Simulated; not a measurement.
# Al(100) / 3 layers LiH / Al(100) under bias, part 2 of 2

How much leaks through the barrier in Al(100) / 3 layers LiH / Al(100)?

unnamed code; plane-wave DFT, PBE+D3(BJ), PAW files; relaxation of a short slab with its lowest layers held (the session's first sound run).

So far. Step 2 (Relaxation of a short slab): The largest force component on a free atom ends at 0.019 eV/Å, under the tolerance of 0.03, after 9 steps.

## (3) The bias sweep

Bulk layers are now laid under and over the relaxed middle, so that the leads repeat exactly. The density is solved on a 7×7 mesh with one point along the slab's normal, since vacuum closes the cell; the transmission takes a finer 18×18 mesh, because tunnelling weighs small parts of the zone. The current is taken at 300 K, and the energy step of 0.036 eV resolves that Fermi function; the density is filled with the wider smearing of 0.1 eV, which the coarser mesh needs. The outer part of each lead acts as a reservoir.

 

This step: plane-wave DFT, PBE, PAW files; density and current solved under bias between two reservoirs (Landauer), middle relaxed in a short slab, bulk layers laid on.

System of this step: Al(100) / 3 layers LiH / Al(100). The cell holds 31 atoms: 25 Al, 3 H and 3 Li. Cell: a = 2.862 Å, b = 2.862 Å, c = 69.146 Å, α = 90.0°, β = 90.0°, γ = 90.0°. It derives from LiH and Al. Regions: left lead, 13 atoms (13 Al); barrier, 6 atoms (3 H and 3 Li); right lead, 12 atoms (12 Al). Vacuum lies along c.

File input.yaml:

```yaml
crystal:
  lattice:
    - [2.862347037, 0.0, 0.0]
    - [0.0, 2.862347037, 0.0]
    - [0.0, 0.0, 69.1461553987]
  atoms:
    - { symbol: Al, position: [0.0, 0.0, 0.1012348403] }
    - { symbol: Al, position: [0.5, 0.5, 0.1305059544] }
    - { symbol: Al, position: [0.0, 0.0, 0.1597770684] }
    - { symbol: Al, position: [0.5, 0.5, 0.1890481824] }
    - { symbol: Al, position: [0.0, 0.0, 0.2183192965] }
    - { symbol: Al, position: [0.5, 0.5, 0.2475904105] }
    - { symbol: Al, position: [0.0, 0.0, 0.2768615245] }
    - { symbol: Al, position: [0.5, 0.5, 0.3061326386] }
    - { symbol: Al, position: [0.0, 0.0, 0.3354037526] }
    - { symbol: Al, position: [0.5, 0.5, 0.3646748667] }
    - { symbol: Al, position: [0.0, 0.0, 0.3939459807] }
    - { symbol: Al, position: [0.5, 0.5, 0.4241327042] }
    - { symbol: Al, position: [0.0, 0.0, 0.4539287164] }
    - { symbol: H, position: [0.0, 0.0, 0.4856199675] }
    - { symbol: Li, position: [0.5, 0.5, 0.4856372806] }
    - { symbol: H, position: [0.5, 0.5, 0.5139559928] }
    - { symbol: Li, position: [0.0, 0.0, 0.5143737826] }
    - { symbol: H, position: [0.0, 0.0, 0.5423489335] }
    - { symbol: Li, position: [0.5, 0.5, 0.5432164501] }
    - { symbol: Al, position: [0.0, 0.0, 0.5760138773] }
    - { symbol: Al, position: [0.5, 0.5, 0.6060540193] }
    - { symbol: Al, position: [0.0, 0.0, 0.6353251333] }
    - { symbol: Al, position: [0.5, 0.5, 0.6645962474] }
    - { symbol: Al, position: [0.0, 0.0, 0.6938673614] }
    - { symbol: Al, position: [0.5, 0.5, 0.7231384755] }
    - { symbol: Al, position: [0.0, 0.0, 0.7524095895] }
    - { symbol: Al, position: [0.5, 0.5, 0.7816807035] }
    - { symbol: Al, position: [0.0, 0.0, 0.8109518176] }
    - { symbol: Al, position: [0.5, 0.5, 0.8402229316] }
    - { symbol: Al, position: [0.0, 0.0, 0.8694940456] }
    - { symbol: Al, position: [0.5, 0.5, 0.8987651597] }
kpoints:
  mp_grid: { grid: [7, 7, 1] }
hamiltonian:
  xc: pbe
scf:
  occupations: { method: fermi_dirac, width: 0.1 }
  max_iter: 80
output:
  current_voltage:
    leads: [[4, 6], [25, 27]]
    bias: [0.25, 0.5, 1.0]
    kmesh: [18, 18]
    de: 0.036
    electrode_ends: [12, 19]
  write_potential: true
  write_density: true
  volumetric_format: npy
  elf: true
```

Run with:

```console
$ dft run input.yaml --threads 8 --pin off --max-ram 14336MiB --backend cpu --events-out ev --progress --plain --runs-dir out
```

Numbers of over 12 decimals in the logs are rounded to 6 here.

Output:

```text
[...]
Crystal: 31 atoms, lattice volume = 566.517 Å³
Basis set: ecut = 420 eV, 11067 PW (Γ)
Bands: 75, of which v1, the nominal top of the filled ones, is band 44 counted from 1 (43 counted from 0)
Symmetry: 8 space group operations
[...]
k-points: 10 of 49
[...]
SCF iter   1: F=—  HF=-14100.273785 eV  |F-HF|=—  |Δ(HF+E_count)|=         —  Δρ=2.71e-3  dr2=5.14e0  ethr=1.77e-3  ⟨swp⟩=12.1  Hψ=4883  notcnv=0  defer=46
[...]
SCF iter   7: F=-14100.209666 eV  HF=-14100.209666 eV  |F-HF|=1.10e-8  |Δ(HF+E_count)|=   3.07e-8  Δρ=1.11e-6  dr2=2.47e-8  ethr=1.15e-10  ⟨swp⟩=23.2  Hψ=3855  notcnv=0
SCF 1 converged in 7 iterations: F = -14100.209666 eV  dr2 = 2.47e-8
[...]
bias +0 V, iteration  1: dr2 4.10e-2 eV, mean Fermi level 5.2846 eV
bias +0 V, iteration  2: dr2 6.04e-4 eV, mean Fermi level 5.2803 eV
bias +0 V, iteration  3: dr2 7.84e-5 eV, mean Fermi level 5.2797 eV
bias +0 V, iteration  4: dr2 3.72e-6 eV, mean Fermi level 5.2796 eV
bias +0 V, iteration  5: dr2 2.22e-7 eV, mean Fermi level 5.2794 eV
bias +0 V, iteration  6: dr2 6.30e-9 eV, mean Fermi level 5.2794 eV
bias +0.25 V, iteration  1: dr2 2.70e1 eV, mean Fermi level 5.2717 eV
bias +0.25 V, iteration  2: dr2 1.48e0 eV, mean Fermi level 5.2754 eV
bias +0.25 V, iteration  3: dr2 3.87e-3 eV, mean Fermi level 5.2758 eV
bias +0.25 V, iteration  4: dr2 3.77e-5 eV, mean Fermi level 5.2754 eV
bias +0.25 V, iteration  5: dr2 3.50e-6 eV, mean Fermi level 5.2755 eV
bias +0.25 V, iteration  6: dr2 4.59e-7 eV, mean Fermi level 5.2755 eV
bias +0.25 V, iteration  7: dr2 5.56e-8 eV, mean Fermi level 5.2755 eV
bias +0.5 V, iteration  1: dr2 9.57e-4 eV, mean Fermi level 5.2711 eV
bias +0.5 V, iteration  2: dr2 6.71e-5 eV, mean Fermi level 5.2716 eV
bias +0.5 V, iteration  3: dr2 1.51e-6 eV, mean Fermi level 5.2717 eV
bias +0.5 V, iteration  4: dr2 9.54e-8 eV, mean Fermi level 5.2717 eV
bias +1 V, iteration  1: dr2 2.76e-2 eV, mean Fermi level 5.2661 eV
bias +1 V, iteration  2: dr2 3.03e-3 eV, mean Fermi level 5.2676 eV
bias +1 V, iteration  3: dr2 3.29e-5 eV, mean Fermi level 5.2681 eV
bias +1 V, iteration  4: dr2 8.99e-7 eV, mean Fermi level 5.2682 eV
bias +1 V, iteration  5: dr2 1.46e-7 eV, mean Fermi level 5.2682 eV
bias +1 V, iteration  6: dr2 6.33e-9 eV, mean Fermi level 5.2682 eV
transmission: 221 of 2145 steps passed
transmission: 429 of 2145 steps passed
[...]
transmission: 2145 of 2145 steps passed
[...]
SCF converged after 7 iterations
Free energy (F): -14100.209666 eV
[...]
Internal energy: -14099.905827 eV  (E = F + TS)
E sigma→0 (E₀):  -14100.057747 eV
Entropy (-TS):   -0.303839 eV (-9.801 meV/atom)
Fermi energy:    5.289980 eV
[...]
--- Band table (eV; the first three rows and the last of 10) ---
  k-point 0: bands = [... 40 lower, 8.6425, 9.0891, 9.6034, 9.7940, 10.5413, 10.5516, 10.6256, 10.6898, ... 27 higher]
  k-point 1: bands = [... 40 lower, 7.0952, 7.1895, 7.2731, 7.5444, 7.6019, 7.6973, 7.8316, 8.0099, ... 27 higher]
  k-point 2: bands = [... 40 lower, 4.3129, 4.4608, 4.5441, 4.8263, 5.0840, 5.4080, 5.7620, 6.0183, ... 27 higher]
  k-point 9: bands = [... 40 lower, 4.4659, 4.6581, 4.6996, 4.7353, 5.0822, 5.1491, 5.1856, 5.3534, ... 27 higher]
--- Current–voltage curve ---
  leads      : [4, 6] from 7.00 to 27.24 and [25, 27] from 41.91 to 62.15 Å, reservoirs outside 19.88 and 49.27
  electrodes : end at 31.39 and 39.83 Å
  density    : 123 bands, filled at a thermal energy of 1.000e-1 eV; current at 300 K
  bias (V)   current (A)   every other point   every other energy   edges, levels   drop (V)   electrons moved   misfit (meV)   iterations
        +0      0.0000e0            0.0000e0             0.0000e0        0.0000e0     +0.000            0.00e0           17.0   6
     +0.25     8.0946e-7           7.2776e-7            8.0926e-7      3.1617e-11     +0.238           2.83e-3           18.9   7
      +0.5     1.6403e-6           1.7533e-6            1.6379e-6      7.4677e-10     +0.475           5.56e-3           21.8   4
        +1     3.4931e-6           3.2881e-6            3.4898e-6      3.3290e-10     +0.963           1.12e-2           23.4   6
  At 0 V the conductance is 3.1900e-6 S, 3.8935e13 S/m².
```

Run time: 3.9 min. Hardware: 8 threads of Arm Neoverse V2, shared host; peak memory 3 GiB.

Reading the cycles: dr2 is the Hartree energy of the density residual (eV), the measure of convergence; HF is the Harris–Foulkes estimate of the energy, which meets the free energy F at convergence.

Numbers from this step:

- free energy: -14100.2097 eV
- energy at zero smearing: -14100.0577 eV
- Fermi energy: 5.290 eV
- conductance at 0 V: 3.89e13 S/m²
- conductance at 0 V per cell: 0.04117 G₀
- current at 0.25 V: 8.09e-7 A
- voltage drop at 0.25 V: 0.2379 V
- current at 0.5 V: 1.64e-6 A
- voltage drop at 0.5 V: 0.4751 V
- current at 1 V: 3.49e-6 A
- voltage drop at 1 V: 0.9634 V
- cell area: 8.193 Å²
- I/V at the lowest positive bias, per cell: 0.04179 G₀

Cell area 8.193 Å². The current through one cell, I by bias:

```
bias (V)  current through one cell, I (μA)
   0.000                                 0
   0.250                             0.809
   0.500                              1.64
   1.000                              3.49
```

Curves for up to five of the biases; the window between the two Fermi levels is ±V/2. Transmission per spin, zone mean against energy, zero at the mean Fermi level; read off at these points:

```csv
energy (eV),0 V,0.25 V,0.5 V,1 V
-0.792,-,-,-,0.0136
-0.684,-,-,-,0.0370
-0.576,-,-,-,0.0407
-0.468,-,-,0.0395,0.0296
-0.324,-,0.0396,0.0426,0.0388
-0.216,0.0534,0.0356,0.0413,0.0403
-0.144,0.0525,0.0445,0.0419,0.0546
-0.108,0.0426,0.0381,0.0469,0.0468
0.000,0.0402,0.0402,0.0387,0.0444
0.072,0.0588,0.0401,0.0438,0.0425
0.108,0.0453,0.0406,0.0419,0.0457
0.180,0.0584,0.0472,0.0415,0.0591
0.216,0.0581,0.0498,0.0423,0.0489
0.324,-,0.0497,0.0478,0.0442
0.468,-,-,0.0515,0.0459
0.576,-,-,-,0.0523
0.684,-,-,-,0.0540
0.792,-,-,-,0.0578
```

The open channels of the leads at 0 V, zone mean by energy, zero at the Fermi level:

```csv
energy (eV),channels left,channels right
-0.288,1.53,1.53
-0.252,1.53,1.53
-0.216,1.56,1.56
-0.180,1.55,1.55
-0.144,1.55,1.58
-0.108,1.58,1.58
-0.072,1.56,1.56
-0.036,1.68,1.68
0.000,1.71,1.71
0.036,1.73,1.73
0.072,1.71,1.69
0.108,1.71,1.71
0.144,1.69,1.71
0.180,1.68,1.68
0.216,1.70,1.75
0.252,1.77,1.77
0.288,1.80,1.80
```

Hartree potential energy less that at 0 V, planar mean against z:

```csv
z (Å),0.25 V (eV),0.5 V (eV),1 V (eV)
2,0.0430,0.0835,0.163
4,0.0890,0.177,0.354
6,0.120,0.240,0.484
8,0.121,0.241,0.488
10,0.120,0.240,0.486
12,0.119,0.239,0.482
14,0.119,0.238,0.481
16,0.118,0.236,0.477
18,0.117,0.235,0.476
20,0.117,0.234,0.474
22,0.116,0.234,0.474
24,0.116,0.232,0.469
26,0.117,0.233,0.471
28,0.115,0.229,0.460
30,0.117,0.233,0.466
32,0.121,0.239,0.479
34,0.0722,0.143,0.281
36,-0.0138,-0.0266,-0.0612
38,-0.0933,-0.184,-0.376
40,-0.125,-0.248,-0.496
42,-0.123,-0.244,-0.491
44,-0.121,-0.241,-0.488
46,-0.122,-0.243,-0.493
48,-0.122,-0.241,-0.490
50,-0.121,-0.240,-0.485
52,-0.123,-0.246,-0.490
54,-0.128,-0.254,-0.505
56,-0.130,-0.259,-0.514
58,-0.130,-0.259,-0.512
60,-0.128,-0.256,-0.505
62,-0.128,-0.254,-0.502
64,-0.119,-0.242,-0.490
66,-0.0769,-0.160,-0.333
68,-0.0305,-0.0660,-0.142
```

Valence density in the ca plane at fractional y = 0.000, with atoms of Al and H and Li within 0.2 Å of it. It is the smooth field of the valence electrons, not physical close to the nuclei.

Values in e/Å³, 5 rows by 16 columns, each cell a mean:
```
0.1 0.1 0.3 0.5 0.7 1.4 0.4 0.4 0.2 0.1 0.2 0.1 0.2 0.1 0.2 0.1
0.2 0.2 0.1 0.1 0.1 0.1 0.1 0.1 0.1 0.2 0.2 0.2 0.2 0.2 0.2 0.2
0.2 0.2 0.1 0.1 0.1 0.1 0.1 0.1 0.1 0.2 0.2 0.2 0.2 0.2 0.2 0.2
0.2 0.2 0.2 0.2 0.1 0.1 0.2 0.2 0.2 0.2 0.2 0.2 0.2 0.2 0.2 0.2
0.1 0.1 0.5 0.7 1.4 2.6 0.5 0.6 0.1 0.1 0.2 0.1 0.2 0.1 0.2 0.1
```
Columns run along c (16.0 Å, from fractional 0.44 to 0.68 of the cell), rows up along a (2.9 Å). Atoms in or near the plane, at fractional coordinates: Al at (0.45, 0.00), H at (0.49, 0.00), Li at (0.51, 0.00), H at (0.54, 0.00), Al at (0.58, 0.00), Al at (0.64, 0.00).

Electrostatic potential energy in the ca plane at fractional y = 0.000, with atoms of Al and H and Li within 0.2 Å of it. With pseudopotentials it is smooth inside the atoms' cores, unlike the true potential.

Ten even steps from '0' (-19 eV) to '9' (7 eV), each cell a mean:
```
99624633899998336427962598300489427973364379
99852236899998632258998999745799999985222589
99986578999999876689999999988999999998656899
99998899999999998899999999999999999999889999
99988789999999987889999999999999999999878999
99864347999999743468999999877899999997434799
99733424899998424337985898511599769984242379
99625743899997347526840398200388106972475279
```
Columns run along c (16.0 Å, from fractional 0.37 to 0.60 of the cell; values clipped at the 3rd and 97th percentile), rows up along a (2.9 Å). Atoms in or near the plane, at fractional coordinates: Al at (0.39, 0.00), Al at (0.45, 0.00), H at (0.49, 0.00), Li at (0.51, 0.00), H at (0.54, 0.00), Al at (0.58, 0.00).

ELF in the ca plane at fractional y = 0.000, with atoms of Al and H and Li within 0.2 Å of it. It is the smooth field of the valence electrons, not physical close to the nuclei.

Ten even steps from '0' (0.33 × 1e-1) to '9' (10.00 × 1e-1), each cell a mean:
```
42224410014422234301035799992188229999744110
43334542245433345532344589971011017998435433
55555565565555555567763235520000003553235776
55555556665556655567763100100000000110125777
55555566665555555567763122210000001222135777
54445554456544445555553368851000015886335655
43234530025432234410134699982045028999644200
32123411104421234203125799992299329999754031
```
Columns run along c (16.0 Å, from fractional 0.35 to 0.59 of the cell), rows up along a (2.9 Å). Atoms in or near the plane, at fractional coordinates: Al at (0.39, 0.00), Al at (0.45, 0.00), H at (0.49, 0.00), Li at (0.51, 0.00), H at (0.54, 0.00), Al at (0.58, 0.00).

The biased cycles converged, and the potential of a lead differs from one period to the next by at most 23 meV, within some hundredths of an eV as wanted.

By hand: at 1 V the transmission averages 0.0452 per spin between −V/2 and V/2, so I ≈ G0 T V = 7.748×10⁻⁵ S × 0.0452 × 1 V = 3.5e-6 A, against 3.5e-6 A from the program's sum.

## (4) Slope of the curve

 

This step: plane-wave DFT, PBE, PAW files; density and current solved under bias between two reservoirs (Landauer), differences of the sweep.

dI/dV by differences against bias:

| bias (V) | dI/dV by differences (G0 a cell) |
| --- | --- |
| 0.125 | 0.0418 |
| 0.375 | 0.0429 |
| 0.750 | 0.0478 |

## (5) Outcome

```yaml
conductance_at_0_v: 3.9e13 S/m²
current_density_at_0p25_v: 9.88e12 A/m²
current_density_at_0p5_v: 2.00e13 A/m²
current_density_at_1_v: 4.26e13 A/m²
voltage_drop_at_1_v: 0.963 V
```

In words: The junction passes 4.3e13 A/m² at 1 V and has a conductance of 3.9e13 S/m² at 0 V. With 0.041 G0 per surface cell the junction is in the tunnelling regime. 96.3 % of the bias falls between the cuts in the two leads at 1 V, the rest at the reservoirs. I/V changes by a factor of 1.1 from 0.25 to 1 V: the curve is close to ohmic. On every other k-point the current differs by up to 10 % (at 0.25 V), so the mesh isn't converged. A semilocal functional makes the barrier's gap too small, which is expected to leave the current too high. The LiH is strained by -0.86 % in plane.

[Logs are printed without paths, hosts, clocks, repeated set-up lines and the standing remarks that a program may print on its own settings, such as how far it seeks lower states.]

[Hosts, paths, dates, database ids (printed as entryN), source tags and the programs' standing remarks are cut or masked in the printed files.]
